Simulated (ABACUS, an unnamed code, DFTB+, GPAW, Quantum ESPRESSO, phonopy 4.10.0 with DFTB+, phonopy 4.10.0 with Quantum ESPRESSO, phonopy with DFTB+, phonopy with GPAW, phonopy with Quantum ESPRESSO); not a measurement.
# NaBe (Pm-3m): modes at Γ in several programs, part 2 of 2

Aim: the zone-centre modes of NaBe (Pm-3m) from the forces on displaced atoms, in more than one program.

GPAW 26.7.0; DFT PBE, scalar-relativistic, plane waves, GPAW PAW setups (first level; the others are named where they enter).

So far, highest optical zone-centre mode (no LO-TO term) (cm⁻¹): step 5 (from forces to phonons, GPAW PBE) 257.

The structure was built from a prototype and need not be the compound's stable phase.

## 7. From forces to phonons, Quantum ESPRESSO PBE

Level of this step: DFT PBE, plane waves, GBRV ultrasoft pseudopotentials (phonopy 4.10.0 with Quantum ESPRESSO).

phonons.py

```python
import numpy as np
import phonopy

ph = phonopy.load('phonopy_disp.yaml', produce_fc=False, is_nac=False)
f = np.load('forces.npy')
ph.forces = f - f.mean(axis=1, keepdims=True)
ph.produce_force_constants()
ph.symmetrize_force_constants()
ph.run_qpoints([[0, 0, 0]])
print('THz', np.round(ph.qpoints.frequencies[0], 3))
ph.set_irreps([0, 0, 0], degeneracy_tolerance=0.05)
ph.show_irreps()
```

The run is started by

```console
python phonons.py
```

What it wrote:

```text
THz [-0.     0.     0.     7.802  7.802  7.802]

-------------------------------
  Irreducible representations
-------------------------------
q-point: [0. 0. 0.]
Point group: m-3m
Point group at q-point: m-3m

Original rotation matrices:

     1         2         3         4         5         6
 --------  --------  --------  --------  --------  --------
  1  0  0  -1  0  0   0 -1  0   0  1  0  -1  0  0   1  0  0
  0  1  0   0 -1  0   1  0  0  -1  0  0   0 -1  0   0  1  0
  0  0  1   0  0 -1   0  0  1   0  0 -1   0  0  1   0  0 -1

     7         8         9        10        11        12
 --------  --------  --------  --------  --------  --------
  0  1  0   0 -1  0   1  0  0  -1  0  0   0 -1  0   0  1  0
 -1  0  0   1  0  0   0 -1  0   0  1  0  -1  0  0   1  0  0
  0  0  1   0  0 -1   0  0 -1   0  0  1   0  0 -1   0  0  1

    13        14        15        16        17        18
 --------  --------  --------  --------  --------  --------
 -1  0  0   1  0  0   0  1  0   0 -1  0   0  0  1   0  0 -1
  0  1  0   0 -1  0   1  0  0  -1  0  0   1  0  0  -1  0  0
  0  0 -1   0  0  1   0  0 -1   0  0  1   0  1  0   0 -1  0

    19        20        21        22        23        24
 --------  --------  --------  --------  --------  --------
  0  0  1   0  0 -1   0  0  1   0  0 -1   0  0  1   0  0 -1
  0 -1  0   0  1  0  -1  0  0   1  0  0   0  1  0   0 -1  0
  1  0  0  -1  0  0   0 -1  0   0  1  0  -1  0  0   1  0  0

    25        26        27        28        29        30
 --------  --------  --------  --------  --------  --------
  0  0 -1   0  0  1   0  0 -1   0  0  1   0  0 -1   0  0  1
  1  0  0  -1  0  0   0 -1  0   0  1  0  -1  0  0   1  0  0
  0 -1  0   0  1  0  -1  0  0   1  0  0   0  1  0   0 -1  0

    31        32        33        34        35        36
 --------  --------  --------  --------  --------  --------
  0  0 -1   0  0  1   0  1  0   0 -1  0   1  0  0  -1  0  0
[...]
37        38        39        40        41        42
 --------  --------  --------  --------  --------  --------
[...]
43        44        45        46        47        48
 --------  --------  --------  --------  --------  --------
[...]
Transformation matrix:

 1.000  0.000  0.000
 0.000  1.000  0.000
 0.000  0.000  1.000

Rotation matrices after transformation matrix:

     E         i        C4        S4       C4^2       sgh
 --------  --------  --------  --------  --------  --------
[...]
C4        S4       C4^2       sgh       C2        sgd
 --------  --------  --------  --------  --------  --------
[...]
C4^2       sgh       C2        sgd       C3        S6
 --------  --------  --------  --------  --------  --------
[...]
C2        sgd       C3        S6        C4        S4
 --------  --------  --------  --------  --------  --------
[...]
C3        S6        C2        sgd       C3        S6
 --------  --------  --------  --------  --------  --------
[...]
C4        S4        C3        S6        C4        S4
 --------  --------  --------  --------  --------  --------
[...]
0  1  0   0 -1  0   0  0  1   0  0 -1   0  0  1   0  0 -1
  1  0  0  -1  0  0   1  0  0  -1  0  0   0 -1  0   0  1  0

    C3        S6        C2        sgd       C3        S6
 --------  --------  --------  --------  --------  --------
  0 -1  0   0  1  0  -1  0  0   1  0  0   0 -1  0   0  1  0
  0  0  1   0  0 -1   0  0  1   0  0 -1   0  0 -1   0  0  1
 -1  0  0   1  0  0   0  1  0   0 -1  0   1  0  0  -1  0  0

    C2        sgd       C3        S6        C4        S4
 --------  --------  --------  --------  --------  --------
 -1  0  0   1  0  0   0  1  0   0 -1  0   1  0  0  -1  0  0
  0  0 -1   0  0  1   0  0 -1   0  0  1   0  0 -1   0  0  1
  0 -1  0   0  1  0  -1  0  0   1  0  0   0  1  0   0 -1  0

Character table:

  1 (  -0.000): T1u
    ( 3,   0.0) ( 3, 180.0) ( 1,   0.0) ( 1, 180.0) ( 1, 180.0) ( 1,   0.0)
    ( 1,   0.0) ( 1, 180.0) ( 1, 180.0) ( 1,   0.0) ( 1, 180.0) ( 1,   0.0)
    ( 1, 180.0) ( 1,   0.0) ( 1, 180.0) ( 1,   0.0) ( 0,   0.0) ( 0,   0.0)
    ( 1, 180.0) ( 1,   0.0) ( 0,   0.0) ( 0,   0.0) ( 1,   0.0) ( 1, 180.0)
    ( 0,   0.0) ( 0,   0.0) ( 1, 180.0) ( 1,   0.0) ( 0,   0.0) ( 0,   0.0)
    ( 1,   0.0) ( 1, 180.0) ( 0,   0.0) ( 0,   0.0) ( 1,   0.0) ( 1, 180.0)
    ( 0,   0.0) ( 0,   0.0) ( 1, 180.0) ( 1,   0.0) ( 0,   0.0) ( 0,   0.0)
    ( 1, 180.0) ( 1,   0.0) ( 0,   0.0) ( 0,   0.0) ( 1,   0.0) ( 1, 180.0)

  4 (   7.802): T1u
    ( 3,   0.0) ( 3, 180.0) ( 1,   0.0) ( 1, 180.0) ( 1, 180.0) ( 1,   0.0)
    ( 1,   0.0) ( 1, 180.0) ( 1, 180.0) ( 1,   0.0) ( 1, 180.0) ( 1,   0.0)
    ( 1, 180.0) ( 1,   0.0) ( 1, 180.0) ( 1,   0.0) ( 0,   0.0) ( 0,   0.0)
    ( 1, 180.0) ( 1,   0.0) ( 0,   0.0) ( 0,   0.0) ( 1,   0.0) ( 1, 180.0)
    ( 0,   0.0) ( 0,   0.0) ( 1, 180.0) ( 1,   0.0) ( 0,   0.0) ( 0,   0.0)
    ( 1,   0.0) ( 1, 180.0) ( 0,   0.0) ( 0,   0.0) ( 1,   0.0) ( 1, 180.0)
    ( 0,   0.0) ( 0,   0.0) ( 1, 180.0) ( 1,   0.0) ( 0,   0.0) ( 0,   0.0)
    ( 1, 180.0) ( 1,   0.0) ( 0,   0.0) ( 0,   0.0) ( 1,   0.0) ( 1, 180.0)
```

Worked out from the results:

```
highest optical zone-centre mode (no LO-TO term) : 260.3 cm⁻¹
lowest optical zone-centre mode                  : 260.3 cm⁻¹
```

No LO-TO term; unit eigenvectors of the mass-weighted matrix. The modes at Γ (shares of kinetic energy by element, %):

| mode | frequency (cm⁻¹) | symmetry | Be % | Na % |
| --- | --- | --- | --- | --- |
| 1 | 0.0 | T1u | 28 | 72 |
| 2 | 0.0 | T1u | 28 | 72 |
| 3 | 0.0 | T1u | 28 | 72 |
| 4 | 260.3 | T1u | 72 | 28 |
| 5 | 260.3 | T1u | 72 | 28 |
| 6 | 260.3 | T1u | 72 | 28 |

The highest optical mode goes from 257.4 cm⁻¹ in the first level to 260.3 cm⁻¹ in the same cell.

## 8. Side by side: GPAW PBE 650 and Quantum ESPRESSO PBE GBRV ultrasoft 45

Modes are matched by rank at each shared wavevector, so modes of unlike symmetry can be paired where their order differs.

Numbers from this step:

```yaml
root_mean_square_difference: 2.85 cm⁻¹
largest_difference: 2.85 cm⁻¹
```

Mode numbers are those of the first run; the acoustic modes at Γ are left out. Frequencies side by side, by row:

| q (reciprocal lattice) | mode | GPAW PBE 650 (cm⁻¹) | Quantum ESPRESSO PBE GBRV ultrasoft 45 (cm⁻¹) |
| --- | --- | --- | --- |
| 0 0 0 | 4 | 257.4 | 260.3 |
| 0 0 0 | 5 | 257.4 | 260.3 |
| 0 0 0 | 6 | 257.4 | 260.3 |

The largest difference on the solved modes is 2.9 cm⁻¹, 1.1 % of the first level's highest frequency.

## 9. Displaced cells, DFTB+ GFN1-xTB

Extended tight binding keeps a minimal basis and fitted matrix elements, to save cost against DFT; its parameters were fitted to molecules. No relaxation ended before, so this is the starting cell.

This step: GFN1-xTB tight binding, periodic (DFTB+ 25.1).

forces.py

```python
import os
import numpy as np
from ase.io import read, write
from ase.calculators.dftb import Dftb
from glob import glob

def calculator(label):
    return Dftb(label=label, directory=label, kpts={'size': (8, 8, 8), 'gamma': True}, Hamiltonian_='xTB', Hamiltonian_Method='GFN1-xTB',
                Hamiltonian_SCCTolerance=1e-8, Hamiltonian_MaxSCCIterations=200, Hamiltonian_Filling='Fermi { Temperature [K] = 1160 }',
                Hamiltonian_Mixer='Broyden { MixingParameter = 0.2 }')

forces = []
for name in sorted(glob('POSCAR-*')):
    atoms = read(name, format='vasp')
    atoms.calc = calculator(name.replace('POSCAR', 'disp'))
    forces.append(atoms.get_forces())
    print(name, 'energy', round(atoms.get_potential_energy(), 6), 'eV  largest force', round(float(abs(forces[-1]).max()), 5), 'eV/A', flush=True)
np.save('forces.npy', np.array(forces))
```

POSCAR

```
Be Na
 1.0000000000000000
     3.4965953299999999    0.0000000000000000    0.0000000000000000
     0.0000000000000000    3.4965953299999999    0.0000000000000000
     0.0000000000000000    0.0000000000000000    3.4965953299999999
 Be  Na 
   1   1
Direct
  0.0000000000000000  0.0000000000000000  0.0000000000000000
  0.5000000000000000  0.5000000000000000  0.5000000000000000
```

displace.py

```python
import phonopy
from phonopy.interface.calculator import read_crystal_structure, write_supercells_with_displacements

cell, info = read_crystal_structure('POSCAR', interface_mode='vasp')
ph = phonopy.Phonopy(cell, supercell_matrix=[1, 1, 1], primitive_matrix='P')
ph.generate_displacements(distance=0.02)
write_supercells_with_displacements('vasp', ph.supercell, ph.supercells_with_displacements)
ph.save('phonopy_disp.yaml')
print(len(ph.supercells_with_displacements), 'displaced supercells of', len(ph.supercell), 'atoms')
```

The run is started by

```console
python displace.py
OMP_NUM_THREADS=2 python forces.py
```

What it wrote:

```text
POSCAR-001 energy -28.312132 eV  largest force 0.00499 eV/A
POSCAR-002 energy -28.312132 eV  largest force 0.00499 eV/A
```

Worked out from the results:

```yaml
net_force_left_over_by_displaced_cell: 0, 0 eV/Å
```

The largest force component is 0.0050 eV/Å; forces this small want a tight SCF.

## 10. From forces to phonons, DFTB+ GFN1-xTB

phonons.py is that of step 7.

The run is started by

```console
python phonons.py
```

What it wrote:

```text
THz [-0.    -0.     0.     3.069  3.069  3.069]

-------------------------------
  Irreducible representations
-------------------------------
q-point: [0. 0. 0.]
Point group: m-3m
Point group at q-point: m-3m

Original rotation matrices:

     1         2         3         4         5         6
 --------  --------  --------  --------  --------  --------
  1  0  0  -1  0  0   0 -1  0   0  1  0  -1  0  0   1  0  0
  0  1  0   0 -1  0   1  0  0  -1  0  0   0 -1  0   0  1  0
  0  0  1   0  0 -1   0  0  1   0  0 -1   0  0  1   0  0 -1

     7         8         9        10        11        12
 --------  --------  --------  --------  --------  --------
[...]
13        14        15        16        17        18
 --------  --------  --------  --------  --------  --------
[...]
37        38        39        40        41        42
[...]
43        44        45        46        47        48
[...]
Transformation matrix:

 1.000  0.000  0.000
 0.000  1.000  0.000
 0.000  0.000  1.000

[...]
C4        S4       C4^2       sgh       C2        sgd
[...]
C4^2       sgh       C2        sgd       C3        S6
[...]
C2        sgd       C3        S6        C4        S4
[...]
C3        S6        C2        sgd       C3        S6
[...]
C4        S4        C3        S6        C4        S4
[...]
C3        S6        C2        sgd       C3        S6
 --------  --------  --------  --------  --------  --------
[...]
C2        sgd       C3        S6        C4        S4
 --------  --------  --------  --------  --------  --------
[...]
0  0 -1   0  0  1   0  0 -1   0  0  1   0  0 -1   0  0  1
  0 -1  0   0  1  0  -1  0  0   1  0  0   0  1  0   0 -1  0

Character table:

  1 (  -0.000): T1u
    ( 3,   0.0) ( 3, 180.0) ( 1,   0.0) ( 1, 180.0) ( 1, 180.0) ( 1,   0.0)
    ( 1,   0.0) ( 1, 180.0) ( 1, 180.0) ( 1,   0.0) ( 1, 180.0) ( 1,   0.0)
    ( 1, 180.0) ( 1,   0.0) ( 1, 180.0) ( 1,   0.0) ( 0,   0.0) ( 0,   0.0)
[...]
4 (   3.069): T1u
[...]
( 0,   0.0) ( 0,   0.0) ( 1, 180.0) ( 1,   0.0) ( 0,   0.0) ( 0,   0.0)
    ( 1, 180.0) ( 1,   0.0) ( 0,   0.0) ( 0,   0.0) ( 1,   0.0) ( 1, 180.0)
```

Numbers from this step:

| Item | Value |
| --- | --- |
| highest optical zone-centre mode (no LO-TO term) | 102.4 cm⁻¹ |
| lowest optical zone-centre mode | 102.4 cm⁻¹ |

No LO-TO term; unit eigenvectors of the mass-weighted matrix. Modes at Γ, with each element's share of the kinetic energy:

| mode | frequency (cm⁻¹) | symmetry | Be % | Na % |
| --- | --- | --- | --- | --- |
| 1 | 0.0 | T1u | 28 | 72 |
| 2 | 0.0 | T1u | 28 | 72 |
| 3 | 0.0 | T1u | 28 | 72 |
| 4 | 102.4 | T1u | 72 | 28 |
| 5 | 102.4 | T1u | 72 | 28 |
| 6 | 102.4 | T1u | 72 | 28 |

The highest optical mode goes from 257 cm⁻¹ in the first level to 102 cm⁻¹ in the same cell.

## 11. Side by side: GPAW PBE 650 and DFTB+ GFN1-xTB

Numbers from this step:

```yaml
root_mean_square_difference: 155.0 cm⁻¹
largest_difference: 155.0 cm⁻¹
```

Optical modes, paired by symmetry label. Frequencies side by side, by row:

| q (reciprocal lattice) | mode | GPAW PBE 650 (cm⁻¹) | DFTB+ GFN1-xTB (cm⁻¹) |
| --- | --- | --- | --- |
| 0 0 0 | 4 | 257.4 | 102.4 |
| 0 0 0 | 5 | 257.4 | 102.4 |
| 0 0 0 | 6 | 257.4 | 102.4 |

The largest difference on the solved modes is 155.0 cm⁻¹, 60 % of the first level's highest frequency, on a mode that goes from 257 to 102 cm⁻¹.

## 12. All levels side by side

Results are set side by side.

Optical modes at the zone centre, no LO-TO term. Levels:

| level | volume (Å³/atom) | highest (cm⁻¹) | median (cm⁻¹) | lowest optical (cm⁻¹) | imaginary modes |
| --- | --- | --- | --- | --- | --- |
| GPAW PBE 650 | 21.38 | 257.4 | 257.4 | 257.4 | 0 |
| Quantum ESPRESSO PBE GBRV ultrasoft 45 | 21.38 | 260.3 | 260.3 | 260.3 | 0 |
| DFTB+ GFN1-xTB | 21.38 | 102.4 | 102.4 | 102.4 | 0 |

The highest mode spans 102.4 to 260.3 cm⁻¹ over the rows.

## 13. Outcome

```
highest and lowest optical mode, GPAW PBE 650                           : 257 and 257 cm⁻¹
highest and lowest optical mode, Quantum ESPRESSO PBE GBRV ultrasoft 45 : 260 and 260 cm⁻¹
highest and lowest optical mode, DFTB+ GFN1-xTB                         : 102 and 102 cm⁻¹
highest optical zone-centre mode (no LO-TO term) (first level)          : 257.4 cm⁻¹
```

What this shows: With GPAW PBE the optical modes of NaBe at the zone centre lie at 257 cm⁻¹, so it is stable at Γ. In the first level's cell, Quantum ESPRESSO PBE GBRV ultrasoft 45 misses GPAW PBE 650 by 1.1 %, and DFTB+ GFN1-xTB, the farthest, misses it by 60 % of its highest frequency (root mean square). Quantum ESPRESSO PBE GBRV ultrasoft 45 and DFTB+ GFN1-xTB stand 61 % apart by the same measure. The levels ran on unlike k meshes (12×12×12 and 8×8×8), which enters the differences in a metal. Where modes are paired by rank, a crossing of modes can hide larger changes than these shares show. No phonons were obtained from ABACUS PBE. No row of the table has an imaginary mode at the zone centre; other wavevectors were not solved. Fitted and semiempirical models are trusted only near the systems that they were fitted to. These are harmonic frequencies in the cell as listed, which was not relaxed: anharmonic shifts and linewidths are left out, and soft modes can hang on that cell. In a metal the frequencies hang on the k mesh and the smearing, most of all near Kohn anomalies. The runs are without spin polarisation, although the cell has an odd electron count or an open d or f shell, so a magnetic state was not tested. The structure is a hypothetical one, built on a prototype. The electrons are smeared by 0.0999611 and 0.1 eV in the forces, which acts like an electron temperature; in a metal or semimetal, modes can move by several per cent with it and with the k mesh.

[Host names and launcher messages were left out of these logs when they were recorded.]

[Logs are printed without paths, hosts, clocks, repeated set-up lines and the standing remarks that a program may print on its own settings, such as how far it seeks lower states.]

[Hosts, paths, dates, database ids (printed as entryN), source tags and the programs' standing remarks are cut or masked in the printed files.]

[This study's Quantum ESPRESSO runs used version 7.5.]
